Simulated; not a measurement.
# I(V) of Co(0001) / 6.5 Å vacuum / Co(0001)

How does Co(0001) / 6.5 Å vacuum / Co(0001) conduct as the bias rises, and where does the voltage fall?

Method: plane-wave DFT, PBE, PAW files, collinear spin; density and current solved under bias between two reservoirs (Landauer), atoms on ideal sites; PAW set soft_1.

## (1) The structure

The cell holds 24 atoms: 24 Co. Its edges and angles: a = 2.505 Å, b = 2.505 Å, c = 65.482 Å, α = 90.0°, β = 90.0°, γ = 120.0°. It derives from Co. Regions: left lead, 12 atoms (12 Co); right lead, 12 atoms (12 Co). Vacuum lies along c.

## (2) Parallel moments

The density is solved on a 9×9 mesh with one point along the slab's normal, since vacuum closes the cell; the transmission takes a finer 24×24 mesh, because tunnelling weighs small parts of the zone. The current is taken at 300 K, and the energy step of 0.036 eV resolves that Fermi function; the density is filled with the wider smearing of 0.1 eV, which the coarser mesh needs. The outer part of each lead acts as a reservoir.

File input.yaml:

```yaml
crystal:
  lattice:
    - [2.5054, 0.0, 0.0]
    - [-1.2527, 2.1697400466, 0.0]
    - [0.0, 0.0, 65.4823]
  atoms:
    - { symbol: Co, position: [0.3333333333, 0.6666666667, 0.1068991162], spin: 2.0 }
    - { symbol: Co, position: [0.6666666667, 0.3333333333, 0.1381235845], spin: 2.0 }
    - { symbol: Co, position: [0.3333333333, 0.6666666667, 0.1693480528], spin: 2.0 }
    - { symbol: Co, position: [0.6666666667, 0.3333333333, 0.2005725211], spin: 2.0 }
    - { symbol: Co, position: [0.3333333333, 0.6666666667, 0.2317969894], spin: 2.0 }
    - { symbol: Co, position: [0.6666666667, 0.3333333333, 0.2630214577], spin: 2.0 }
    - { symbol: Co, position: [0.3333333333, 0.6666666667, 0.294245926], spin: 2.0 }
    - { symbol: Co, position: [0.6666666667, 0.3333333333, 0.3254703943], spin: 2.0 }
    - { symbol: Co, position: [0.3333333333, 0.6666666667, 0.3566948626], spin: 2.0 }
    - { symbol: Co, position: [0.6666666667, 0.3333333333, 0.3879193309], spin: 2.0 }
    - { symbol: Co, position: [0.3333333333, 0.6666666667, 0.4191437992], spin: 2.0 }
    - { symbol: Co, position: [0.6666666667, 0.3333333333, 0.4503682675], spin: 2.0 }
    - { symbol: Co, position: [0.6666666667, 0.3333333333, 0.5496317325], spin: 2.0 }
    - { symbol: Co, position: [0.3333333333, 0.6666666667, 0.5808562008], spin: 2.0 }
    - { symbol: Co, position: [0.6666666667, 0.3333333333, 0.6120806691], spin: 2.0 }
    - { symbol: Co, position: [0.3333333333, 0.6666666667, 0.6433051374], spin: 2.0 }
    - { symbol: Co, position: [0.6666666667, 0.3333333333, 0.6745296057], spin: 2.0 }
    - { symbol: Co, position: [0.3333333333, 0.6666666667, 0.705754074], spin: 2.0 }
    - { symbol: Co, position: [0.6666666667, 0.3333333333, 0.7369785423], spin: 2.0 }
    - { symbol: Co, position: [0.3333333333, 0.6666666667, 0.7682030106], spin: 2.0 }
    - { symbol: Co, position: [0.6666666667, 0.3333333333, 0.7994274789], spin: 2.0 }
    - { symbol: Co, position: [0.3333333333, 0.6666666667, 0.8306519472], spin: 2.0 }
    - { symbol: Co, position: [0.6666666667, 0.3333333333, 0.8618764155], spin: 2.0 }
    - { symbol: Co, position: [0.3333333333, 0.6666666667, 0.8931008838], spin: 2.0 }
magnetization:
  spin_polarized: true
kpoints:
  mp_grid: { grid: [9, 9, 1] }
hamiltonian:
  xc: pbe
  pseudopotentials: { kind: paw, paw: { folder: soft_1 } }
scf:
  occupations: { method: fermi_dirac, width: 0.1 }
  max_iter: 80
output:
  current_voltage:
    leads: [[5, 7], [17, 19]]
    bias: [0.2, 0.5, 1.0]
    kmesh: [24, 24]
    de: 0.036
    electrode_ends: [11, 12]
  write_potential: true
  write_density: true
  volumetric_format: npy
```

On the command line:

```console
$ dft run input.yaml --threads 4 --pin off --max-ram 15360MiB --backend cpu --events-out ev --progress --plain --runs-dir out
```

Numbers of over 12 decimals in the logs are rounded to 6 here.

The log of the run:

```text
Engine: dft, aarch64-unknown-linux-gnu
Pseudopotentials: kind: paw
Pseudopotential: Co, paw, valence charge 17, recommended cutoff 420 eV (normal), soft_1/Co.paw
Functional definition: PBE
  parameter kappa = 0.804
  parameter beta = 0.066725
  exchange = pbe_x(kappa = kappa, mu = beta*pi^2/3)
  correlation = pbe_c(beta = beta)
Crystal: 24 atoms, lattice volume = 355.966 Å³
Basis set: ecut = 420 eV, 6933 PW (Γ)
Bands: 274, of which v1, the nominal top of the filled ones, is band 204 counted from 1 (203 counted from 0)
Symmetry: 12 space group operations
Space group: P-6m2 (ITA 187), of the structure as read, at distance tolerance 7.1e-5 Å
Magnetic group: BNS 187.209 (UNI 1439), of the structure as read, at distance tolerance 7.1e-5 Å
k-points: 12 of 81 (time reversal used)
Non-local potential: Co, projectors of the file, l = 0: 3, l = 1: 2, l = 2: 3, l = 3: 1
PAW form: soft (Blöchl's): semilocal exchange-correlation on the pseudo side does not see the compensation charge
PAW one-centre angular grid: Co, 590 points (default); XC on 64 Gauss nodes
Initial density: superposition of atomic densities (neutral atoms: chi_scale 0, normalization atom)
Starting moments: Σ|m| = 48 μB on 24 of 24 sites
Initial wavefunctions: pseudopotential atomic-orbital guess
Functional: x = pbe(κ = 0.804, μ = 0.219515), c = pbe(β = 0.066725)
SCF iter   1: F=—  HF=-123016.507965 eV  |F-HF|=—  |Δ(HF+E_count)|=         —  Δρ=5.21e-2 (↑3.06e-2 ↓5.21e-2)  dr2=4.71e1  dr2_m=1.32e0  M=42.845 μB ∫|m|=44.474 μB  β_m=0.30  ethr=3.10e-3  ⟨swp⟩=6.8  Hψ=25863  notcnv=0  defer=402
Mixer restart at iter 1: flushing history
preconditioner: auto → LDOS  [metal: Δε(μ)=0.003 eV  Ē_g=8.249 eV  σ=0.100 eV  W_gap=0.01  n_scr=58 (ndim 8)  ℏωp=28.9 eV  f_vac=0.225  D(μ)=26.24/eV (n_scr^D=358)]
spin=Collinear: LDOS preconditioning applied to the charge; magnetization (m = ρ↑ − ρ↓) channel mixes plain (no charge-response kernel on spin).
SCF iter   2: F=—  HF=-123009.748178 eV  |F-HF|=—  |Δ(HF+E_count)|=    6.76e0  Δρ=2.77e-2 (↑2.77e-2 ↓1.31e-2)  dr2=3.94e0  dr2_m=7.34e-1  M=42.741 μB ∫|m|=44.925 μB  β_m=0.30  ethr=3.10e-3  ⟨swp⟩=2.8  Hψ=10929  notcnv=0  defer=774
SCF iter   3: F=—  HF=-123015.777205 eV  |F-HF|=—  |Δ(HF+E_count)|=    6.03e0  Δρ=1.59e-2 (↑1.59e-2 ↓9.63e-3)  dr2=1.42e0  dr2_m=2.29e-1  M=41.800 μB ∫|m|=44.326 μB  β_m=0.51  ethr=9.66e-4  ⟨swp⟩=2.6  Hψ=9168  notcnv=0  defer=770
SCF iter   4: F=—  HF=-123023.508580 eV  |F-HF|=—  |Δ(HF+E_count)|=    7.73e0  Δρ=1.08e-2 (↑5.18e-3 ↓1.08e-2)  dr2=3.78e-1  dr2_m=1.08e-1  M=39.700 μB ∫|m|=43.243 μB  β_m=0.76  ethr=3.48e-4  ⟨swp⟩=2.8  Hψ=10309  notcnv=0  defer=770
SCF iter   5: F=—  HF=-123025.081789 eV  |F-HF|=—  |Δ(HF+E_count)|=    1.57e0  Δρ=7.39e-3 (↑6.88e-3 ↓7.39e-3)  dr2=8.26e-1  dr2_m=1.78e-2  M=38.656 μB ∫|m|=42.738 μB  β_m=0.71  ethr=9.27e-5  ⟨swp⟩=2.5  Hψ=13217  notcnv=0  defer=783
SCF iter   6: F=—  HF=-123024.637671 eV  |F-HF|=—  |Δ(HF+E_count)|=   4.44e-1  Δρ=9.07e-3 (↑5.55e-3 ↓9.07e-3)  dr2=3.99e-1  dr2_m=2.85e-2  M=38.005 μB ∫|m|=42.520 μB  β_m=0.62  ethr=9.27e-5  ⟨swp⟩=2.8  Hψ=12859  notcnv=0  defer=820
SCF iter   7: F=—  HF=-123025.007135 eV  |F-HF|=—  |Δ(HF+E_count)|=   3.69e-1  Δρ=1.63e-3 (↑1.63e-3 ↓1.42e-3)  dr2=2.32e-2  dr2_m=5.07e-4  M=38.339 μB ∫|m|=42.619 μB  β_m=0.54  ethr=9.27e-5  ⟨swp⟩=2.0  Hψ=10140  notcnv=0  defer=824
SCF iter   8: F=—  HF=-123025.024820 eV  |F-HF|=—  |Δ(HF+E_count)|=   1.77e-2  Δρ=6.43e-4 (↑6.43e-4 ↓2.59e-4)  dr2=1.20e-3  dr2_m=3.74e-4  M=38.437 μB ∫|m|=42.658 μB  β_m=0.56  ethr=5.69e-6  ⟨swp⟩=3.0  Hψ=12807  notcnv=0  defer=821
SCF iter   9: F=—  HF=-123025.024922 eV  |F-HF|=—  |Δ(HF+E_count)|=   1.03e-4  Δρ=2.63e-4 (↑2.63e-4 ↓1.42e-4)  dr2=1.91e-4  dr2_m=8.67e-5  M=38.447 μB ∫|m|=42.661 μB  β_m=0.62  ethr=2.95e-7  ⟨swp⟩=2.4  Hψ=10959  notcnv=0  defer=818
SCF iter  10: F=—  HF=-123025.024893 eV  |F-HF|=—  |Δ(HF+E_count)|=   2.98e-5  Δρ=8.67e-5 (↑8.47e-5 ↓8.67e-5)  dr2=5.55e-5  dr2_m=1.11e-5  M=38.445 μB ∫|m|=42.658 μB  β_m=0.63  ethr=4.69e-8  ⟨swp⟩=2.9  Hψ=11295  notcnv=0  defer=818
SCF iter  11: F=—  HF=-123025.024906 eV  |F-HF|=—  |Δ(HF+E_count)|=   1.33e-5  Δρ=3.40e-5 (↑3.40e-5 ↓2.94e-5)  dr2=9.67e-6  dr2_m=5.69e-7  M=38.441 μB ∫|m|=42.656 μB  β_m=0.56  ethr=1.36e-8  ⟨swp⟩=2.2  Hψ=9398  notcnv=0  defer=818
SCF iter  12: F=—  HF=-123025.024903 eV  |F-HF|=—  |Δ(HF+E_count)|=   2.82e-6  Δρ=1.75e-5 (↑1.43e-5 ↓1.75e-5)  dr2=1.40e-6  dr2_m=3.00e-7  M=38.441 μB ∫|m|=42.656 μB  β_m=0.61  ethr=2.37e-9  ⟨swp⟩=2.9  Hψ=11052  notcnv=0  defer=818
SCF iter  13: F=—  HF=-123025.024905 eV  |F-HF|=—  |Δ(HF+E_count)|=   1.60e-6  Δρ=7.70e-6 (↑7.01e-6 ↓7.70e-6)  dr2=3.06e-7  dr2_m=9.92e-8  M=38.440 μB ∫|m|=42.656 μB  β_m=0.66  ethr=3.43e-10  ⟨swp⟩=2.8  Hψ=11604  notcnv=0  defer=818
SCF iter  14: F=—  HF=-123025.024905 eV  |F-HF|=—  |Δ(HF+E_count)|=   5.38e-8  Δρ=4.46e-6 (↑3.87e-6 ↓4.46e-6)  dr2=1.70e-7  dr2_m=1.24e-8  M=38.440 μB ∫|m|=42.656 μB  β_m=0.61  ethr=7.49e-11  ⟨swp⟩=2.8  Hψ=12455  notcnv=0  defer=818
SCF iter  15: F=—  HF=-123025.024905 eV  |F-HF|=—  |Δ(HF+E_count)|=   1.80e-8  Δρ=2.16e-6 (↑2.16e-6 ↓1.81e-6)  dr2=4.07e-8  dr2_m=4.47e-9  M=38.440 μB ∫|m|=42.656 μB  β_m=0.54  ethr=4.16e-11  ⟨swp⟩=2.2  Hψ=9846  notcnv=0  defer=818
SCF iter  16: F=-123025.024905 eV  HF=-123025.024905 eV  |F-HF|=1.58e-8  |Δ(HF+E_count)|=  7.57e-10  Δρ=1.67e-6 (↑9.79e-7 ↓1.67e-6)  dr2=1.93e-8  dr2_m=1.84e-9  M=38.440 μB ∫|m|=42.656 μB  ethr=9.97e-12  ⟨swp⟩=12.1  Hψ=35522  notcnv=0
SCF 1 converged in 16 iterations: F = -123025.024905 eV  dr2 = 1.93e-8
  greatest PAW one-centre occupation: 1.001 electrons in one spin orbital (limit 2), on the Co atom at site 12 (counted from 0), in its partial waves of l = 1
bias +0 V, iteration  1: dr2 9.05e-2 eV, mean Fermi level 12.4498 eV
bias +0 V, iteration  2: dr2 4.06e-2 eV, mean Fermi level 12.4513 eV
bias +0 V, iteration  3: dr2 6.11e-3 eV, mean Fermi level 12.4479 eV
bias +0 V, iteration  4: dr2 1.51e-3 eV, mean Fermi level 12.4537 eV
bias +0 V, iteration  5: dr2 4.50e-4 eV, mean Fermi level 12.4525 eV
bias +0 V, iteration  6: dr2 6.76e-5 eV, mean Fermi level 12.4503 eV
bias +0 V, iteration  7: dr2 1.91e-5 eV, mean Fermi level 12.4506 eV
bias +0 V, iteration  8: dr2 2.35e-5 eV, mean Fermi level 12.4510 eV
bias +0 V, iteration  9: dr2 3.12e-6 eV, mean Fermi level 12.4512 eV
bias +0 V, iteration 10: dr2 4.97e-7 eV, mean Fermi level 12.4512 eV
bias +0 V, iteration 11: dr2 7.39e-7 eV, mean Fermi level 12.4512 eV
bias +0 V, iteration 12: dr2 7.30e-7 eV, mean Fermi level 12.4513 eV
bias +0 V, iteration 13: dr2 6.21e-7 eV, mean Fermi level 12.4512 eV
bias +0 V, iteration 14: dr2 2.59e-7 eV, mean Fermi level 12.4512 eV
bias +0 V, iteration 15: dr2 1.97e-8 eV, mean Fermi level 12.4512 eV
bias +0.2 V, iteration  1: dr2 1.92e2 eV, mean Fermi level 12.4503 eV
bias +0.2 V, iteration  2: dr2 6.39e1 eV, mean Fermi level 12.4529 eV
bias +0.2 V, iteration  3: dr2 8.03e-2 eV, mean Fermi level 12.4494 eV
bias +0.2 V, iteration  4: dr2 1.78e-1 eV, mean Fermi level 12.4505 eV
bias +0.2 V, iteration  5: dr2 7.51e-2 eV, mean Fermi level 12.4540 eV
bias +0.2 V, iteration  6: dr2 3.41e-2 eV, mean Fermi level 12.4511 eV
bias +0.2 V, iteration  7: dr2 3.94e-3 eV, mean Fermi level 12.4523 eV
bias +0.2 V, iteration  8: dr2 6.15e-3 eV, mean Fermi level 12.4501 eV
bias +0.2 V, iteration  9: dr2 2.17e-4 eV, mean Fermi level 12.4518 eV
bias +0.2 V, iteration 10: dr2 1.90e-4 eV, mean Fermi level 12.4507 eV
bias +0.2 V, iteration 11: dr2 7.59e-5 eV, mean Fermi level 12.4510 eV
bias +0.2 V, iteration 12: dr2 2.24e-5 eV, mean Fermi level 12.4510 eV
bias +0.2 V, iteration 13: dr2 4.08e-6 eV, mean Fermi level 12.4510 eV
bias +0.2 V, iteration 14: dr2 4.02e-6 eV, mean Fermi level 12.4510 eV
bias +0.2 V, iteration 15: dr2 8.00e-7 eV, mean Fermi level 12.4511 eV
bias +0.2 V, iteration 16: dr2 1.04e-6 eV, mean Fermi level 12.4510 eV
bias +0.2 V, iteration 17: dr2 5.89e-7 eV, mean Fermi level 12.4510 eV
bias +0.2 V, iteration 18: dr2 1.12e-7 eV, mean Fermi level 12.4510 eV
bias +0.2 V, iteration 19: dr2 1.58e-8 eV, mean Fermi level 12.4510 eV
bias +0.5 V, iteration  1: dr2 4.84e1 eV, mean Fermi level 12.4505 eV
bias +0.5 V, iteration  2: dr2 1.51e1 eV, mean Fermi level 12.4523 eV
bias +0.5 V, iteration  3: dr2 9.34e-2 eV, mean Fermi level 12.4500 eV
bias +0.5 V, iteration  4: dr2 5.42e-3 eV, mean Fermi level 12.4511 eV
bias +0.5 V, iteration  5: dr2 3.77e-3 eV, mean Fermi level 12.4509 eV
bias +0.5 V, iteration  6: dr2 8.87e-4 eV, mean Fermi level 12.4504 eV
[...]
bias +0.5 V, iteration 13: dr2 1.90e-6 eV, mean Fermi level 12.4506 eV
bias +0.5 V, iteration 14: dr2 4.36e-7 eV, mean Fermi level 12.4506 eV
bias +0.5 V, iteration 15: dr2 6.36e-8 eV, mean Fermi level 12.4506 eV
bias +1 V, iteration  1: dr2 7.17e-4 eV, mean Fermi level 12.4502 eV
bias +1 V, iteration  2: dr2 3.92e-4 eV, mean Fermi level 12.4502 eV
bias +1 V, iteration  3: dr2 1.49e-4 eV, mean Fermi level 12.4503 eV
bias +1 V, iteration  4: dr2 7.85e-5 eV, mean Fermi level 12.4502 eV
bias +1 V, iteration  5: dr2 2.69e-5 eV, mean Fermi level 12.4503 eV
bias +1 V, iteration  6: dr2 7.39e-6 eV, mean Fermi level 12.4502 eV
bias +1 V, iteration  7: dr2 7.17e-7 eV, mean Fermi level 12.4502 eV
bias +1 V, iteration  8: dr2 4.44e-7 eV, mean Fermi level 12.4503 eV
bias +1 V, iteration  9: dr2 6.96e-8 eV, mean Fermi level 12.4503 eV
transmission: 432 of 4270 steps passed
transmission: 860 of 4270 steps passed
[...]
transmission: 4270 of 4270 steps passed
WARN: The output density's exchange-correlation potential varies sharply where the density is thin. Do not read a vacuum level from v_tot or v_xc, or from such a field of the output density. On a cell that repeats whose density bears no net charge and no dipole along the vacuum's axis use v_es (v_loc + v_h of the components); under efield.dipole_correction with no amplitude use v_es + v_field, which holds any externa [...]
SCF converged after 16 iterations
Magnetization: 38.4399 μB (223.2200 up, 184.7800 down)
Absolute magnetization: 42.7032 μB (∫|ρ↑−ρ↓|, with the PAW one-centre terms)
Spin contamination: 0.7660 ħ² per cell (⟨S²⟩ above its minimum at these occupations)
Per-site moments (μB) at R_I (Å): [(1.770791, 1.033141), (1.688574, 1.033141), (1.650753, 1.033141), (1.656344, 1.033141), (1.656305, 1.033141), (1.653243, 1.033141), (1.653275, 1.033141), (1.656321, 1.033141), (1.656308, 1.033141), (1.650640, 1.033141), (1.688492, 1.033141), (1.770508, 1.033141), (1.770508, 1.033141), (1.688492, 1.033141), (1.650640, 1.033141), (1.656308, 1.033141), (1.656321, 1.033141), (1.653275, 1.033141), (1.653243, 1.033141), (1.656305, 1.033141), (1.656344, 1.033141), (1.650753, 1.033141), (1.688574, 1.033141), (1.770791, 1.033141)]
Free energy (F): -123025.024905 eV
Harris-Foulkes:  -123025.024905 eV  (|F-HF|=1.58e-8)
Internal energy: -123024.211244 eV  (E = F + TS)
E sigma→0 (E₀):  -123024.618075 eV
Entropy (-TS):   -0.813661 eV (-33.903 meV/atom)
Fermi energy:    12.447742 eV
--- Per-component energies (eV) ---
  E_band       = -8387.979394
  E_kinetic    = 6984.902732
  E_local      = -844291.197689  (includes V_loc(G=0)·N_el)
  E_nonlocal   = 10429.226252
  E_hartree    = 417314.380311
  E_xc         = -2202.084779
  E_vxc        = -2833.353573  (∫ρ·V_xc dr)
  E_paw        = -37720.087469  (= ΣΔE_a)
  E_vpaw       = -13306.370951  (= ΣTr[D̂ρ^β])
  E_aug_tail   = -0.000301  (compensation charges beyond the density's cutoff)
  E_ewald      = 326460.649699
  E_smearing   = -0.813661  (= −TS)
  E_closure    = 0.000000  (closes the sum)
  Σ components = -123025.024905   (vs F -123025.024905, Δ=0.00e0)
--- Band table (eV; the first three rows and the last of 24) ---
  k-point 0 ↑: bands = [... 200 lower, 10.9123, 10.9123, 10.9123, 10.9123, 11.0632, 11.0632, 11.0632, 11.0632, ... 66 higher]
  k-point 1 ↑: bands = [... 200 lower, 10.7148, 10.7148, 10.7847, 10.7912, 10.8689, 10.8689, 10.8893, 10.8974, ... 66 higher]
  k-point 2 ↑: bands = [... 200 lower, 10.8164, 10.8164, 10.8561, 10.8561, 10.9298, 10.9298, 10.9610, 10.9636, ... 66 higher]
  k-point 11 ↓: bands = [... 200 lower, 13.3396, 13.3396, 13.3873, 13.3873, 13.3874, 13.3874, 13.3946, 13.3946, ... 66 higher]
--- Current–voltage curve ---
  leads      : [5, 7] from 7.00 to 29.49 and [17, 19] from 35.99 to 58.48 Å, reservoirs outside 21.31 and 44.17
  electrodes : end at 29.49 and 35.99 Å
  density    : 292 bands, filled at a thermal energy of 1.000e-1 eV; current at 300 K
  bias (V)   current (A)   every other point   every other energy   edges, levels   drop (V)   electrons moved   misfit (meV)   iterations
        +0      0.0000e0            0.0000e0             0.0000e0        0.0000e0     +0.000            0.00e0           45.9   15
      +0.2     5.3383e-8           3.8432e-8            5.3622e-8      8.0198e-10     +0.199           1.63e-3           46.1   19
      +0.5     9.9039e-8           8.6011e-8            1.0493e-7       6.5482e-9     +0.498           4.41e-3           45.7   15
        +1     2.0315e-7           2.0199e-7            2.0156e-7       2.9478e-8     +0.997           8.97e-3           45.5   9
  At 0 V the conductance is 4.3462e-7 S, 7.9951e12 S/m².
```

It took 37 min on 4 threads of Arm Neoverse V1, shared host; peak memory 3.7 GiB.

The column dr2 measures how far the density is from self-consistency, as an energy; F and HF (Harris–Foulkes) agree once it is small.

This step gave:

| Item | Value |
| --- | --- |
| free energy | -123025.0249 eV |
| energy at zero smearing | -123024.6181 eV |
| Fermi energy | 12.45 eV |
| magnetization | 38.44 μB |
| absolute magnetization | 42.70 μB |
| conductance at 0 V | 8.00e12 S/m² |
| conductance at 0 V per cell | 0.005609 G₀ |
| current at 0.2 V | 5.34e-8 A |
| voltage drop at 0.2 V | 0.1992 V |
| current at 0.5 V | 9.90e-8 A |
| voltage drop at 0.5 V | 0.4983 V |
| current at 1 V | 2.03e-7 A |
| voltage drop at 1 V | 0.9970 V |
| cell area | 5.436 Å² |
| I/V at the lowest positive bias, per cell | 0.003445 G₀ |

Cell area 5.436 Å². The current through one cell by bias:

| bias (V) | I (nA) | current ampere up (nA) | current_ampere down (nA) |
| --- | --- | --- | --- |
| 0.000 | 0 | 0 | 0 |
| 0.200 | 53.4 | 23.4 | 29.9 |
| 0.500 | 99.0 | 50.3 | 48.7 |
| 1.000 | 203 | 90.4 | 113 |

Curves for up to five of the biases; the window between the two Fermi levels is ±V/2. The transmission per spin, zone mean, spin up by energy, zero at the mean Fermi level; read off at these points:

| energy (eV) | 0 V | 0.2 V | 0.5 V | 1 V |
| --- | --- | --- | --- | --- |
| -0.792 | - | - | - | 0.00141 |
| -0.684 | - | - | - | 0.00211 |
| -0.576 | - | - | - | 0.00132 |
| -0.468 | - | - | 0.00135 | 0.00150 |
| -0.324 | - | 0.00172 | 0.00176 | 0.00131 |
| -0.216 | 0.00215 | 0.00215 | 0.00218 | 0.00155 |
| -0.108 | 0.00274 | 0.00274 | 0.00181 | 0.00192 |
| 0.000 | 0.00366 | 0.00358 | 0.00222 | 0.00248 |
| 0.108 | 0.00505 | 0.00271 | 0.00280 | 0.00357 |
| 0.216 | 0.00342 | 0.00344 | 0.00365 | 0.00290 |
| 0.324 | - | 0.00453 | 0.00526 | 0.00230 |
| 0.468 | - | - | 0.00471 | 0.00305 |
| 0.576 | - | - | - | 0.00391 |
| 0.684 | - | - | - | 0.00536 |
| 0.792 | - | - | - | 0.0115 |

Curves for up to five of the biases; the window between the two Fermi levels is ±V/2. Table of transmission per spin, zone mean, spin down by energy, zero at the mean Fermi level; read off at these points:

| energy (eV) | 0 V | 0.2 V | 0.5 V | 1 V |
| --- | --- | --- | --- | --- |
| -0.792 | - | - | - | 8.6e-4 |
| -0.720 | - | - | - | 0.00194 |
| -0.648 | - | - | - | 0.00991 |
| -0.540 | - | - | 0.00306 | 0.00251 |
| -0.468 | - | - | 0.00377 | 0.00589 |
| -0.396 | - | - | 0.00585 | 0.00293 |
| -0.324 | - | 0.00358 | 0.00153 | 0.00215 |
| -0.252 | 0.00640 | 0.00110 | 0.00424 | 0.00301 |
| -0.144 | 0.00688 | 0.00527 | 0.00152 | 0.00192 |
| -0.072 | 0.0210 | 0.00250 | 8.8e-4 | 0.00183 |
| 0.000 | 0.00458 | 0.00339 | 0.00197 | 0.00406 |
| 0.072 | 0.00252 | 0.00260 | 0.00191 | 0.00196 |
| 0.144 | 0.00172 | 0.00200 | 0.00233 | 8.1e-4 |
| 0.252 | 0.00220 | 0.00142 | 0.00203 | 0.00211 |
| 0.324 | - | 0.00162 | 0.00173 | 0.00179 |
| 0.396 | - | - | 0.00134 | 0.00272 |
| 0.468 | - | - | 0.00129 | 0.00274 |
| 0.540 | - | - | 0.00140 | 0.00231 |
| 0.648 | - | - | - | 0.00195 |
| 0.720 | - | - | - | 0.00245 |
| 0.792 | - | - | - | 0.00248 |

Open channels of the leads at 0 V, zone mean against energy, zero at the Fermi level:

| energy (eV) | channels left up | channels_left down | channels right up | channels_right down |
| --- | --- | --- | --- | --- |
| -0.288 | 0.533 | 1.16 | 0.533 | 1.16 |
| -0.252 | 0.531 | 1.30 | 0.531 | 1.30 |
| -0.216 | 0.552 | 1.25 | 0.552 | 1.25 |
| -0.180 | 0.594 | 1.30 | 0.594 | 1.30 |
| -0.144 | 0.583 | 1.30 | 0.583 | 1.30 |
| -0.108 | 0.583 | 1.34 | 0.583 | 1.34 |
| -0.072 | 0.583 | 1.27 | 0.583 | 1.27 |
| -0.036 | 0.583 | 1.32 | 0.583 | 1.32 |
| 0.000 | 0.583 | 1.26 | 0.583 | 1.26 |
| 0.036 | 0.583 | 1.35 | 0.583 | 1.35 |
| 0.072 | 0.573 | 1.32 | 0.573 | 1.32 |
| 0.108 | 0.573 | 1.31 | 0.573 | 1.31 |
| 0.144 | 0.562 | 1.29 | 0.562 | 1.29 |
| 0.180 | 0.542 | 1.28 | 0.542 | 1.28 |
| 0.216 | 0.562 | 1.27 | 0.562 | 1.27 |
| 0.252 | 0.604 | 1.24 | 0.604 | 1.24 |
| 0.288 | 0.604 | 1.20 | 0.604 | 1.20 |

(Continued in part 2 of 2.)

[Logs are printed without paths, hosts, clocks, repeated set-up lines and the standing remarks that a program may print on its own settings, such as how far it seeks lower states.]

[Hosts, paths, dates, database ids (printed as entryN), source tags and the programs' standing remarks are cut or masked in the printed files.]
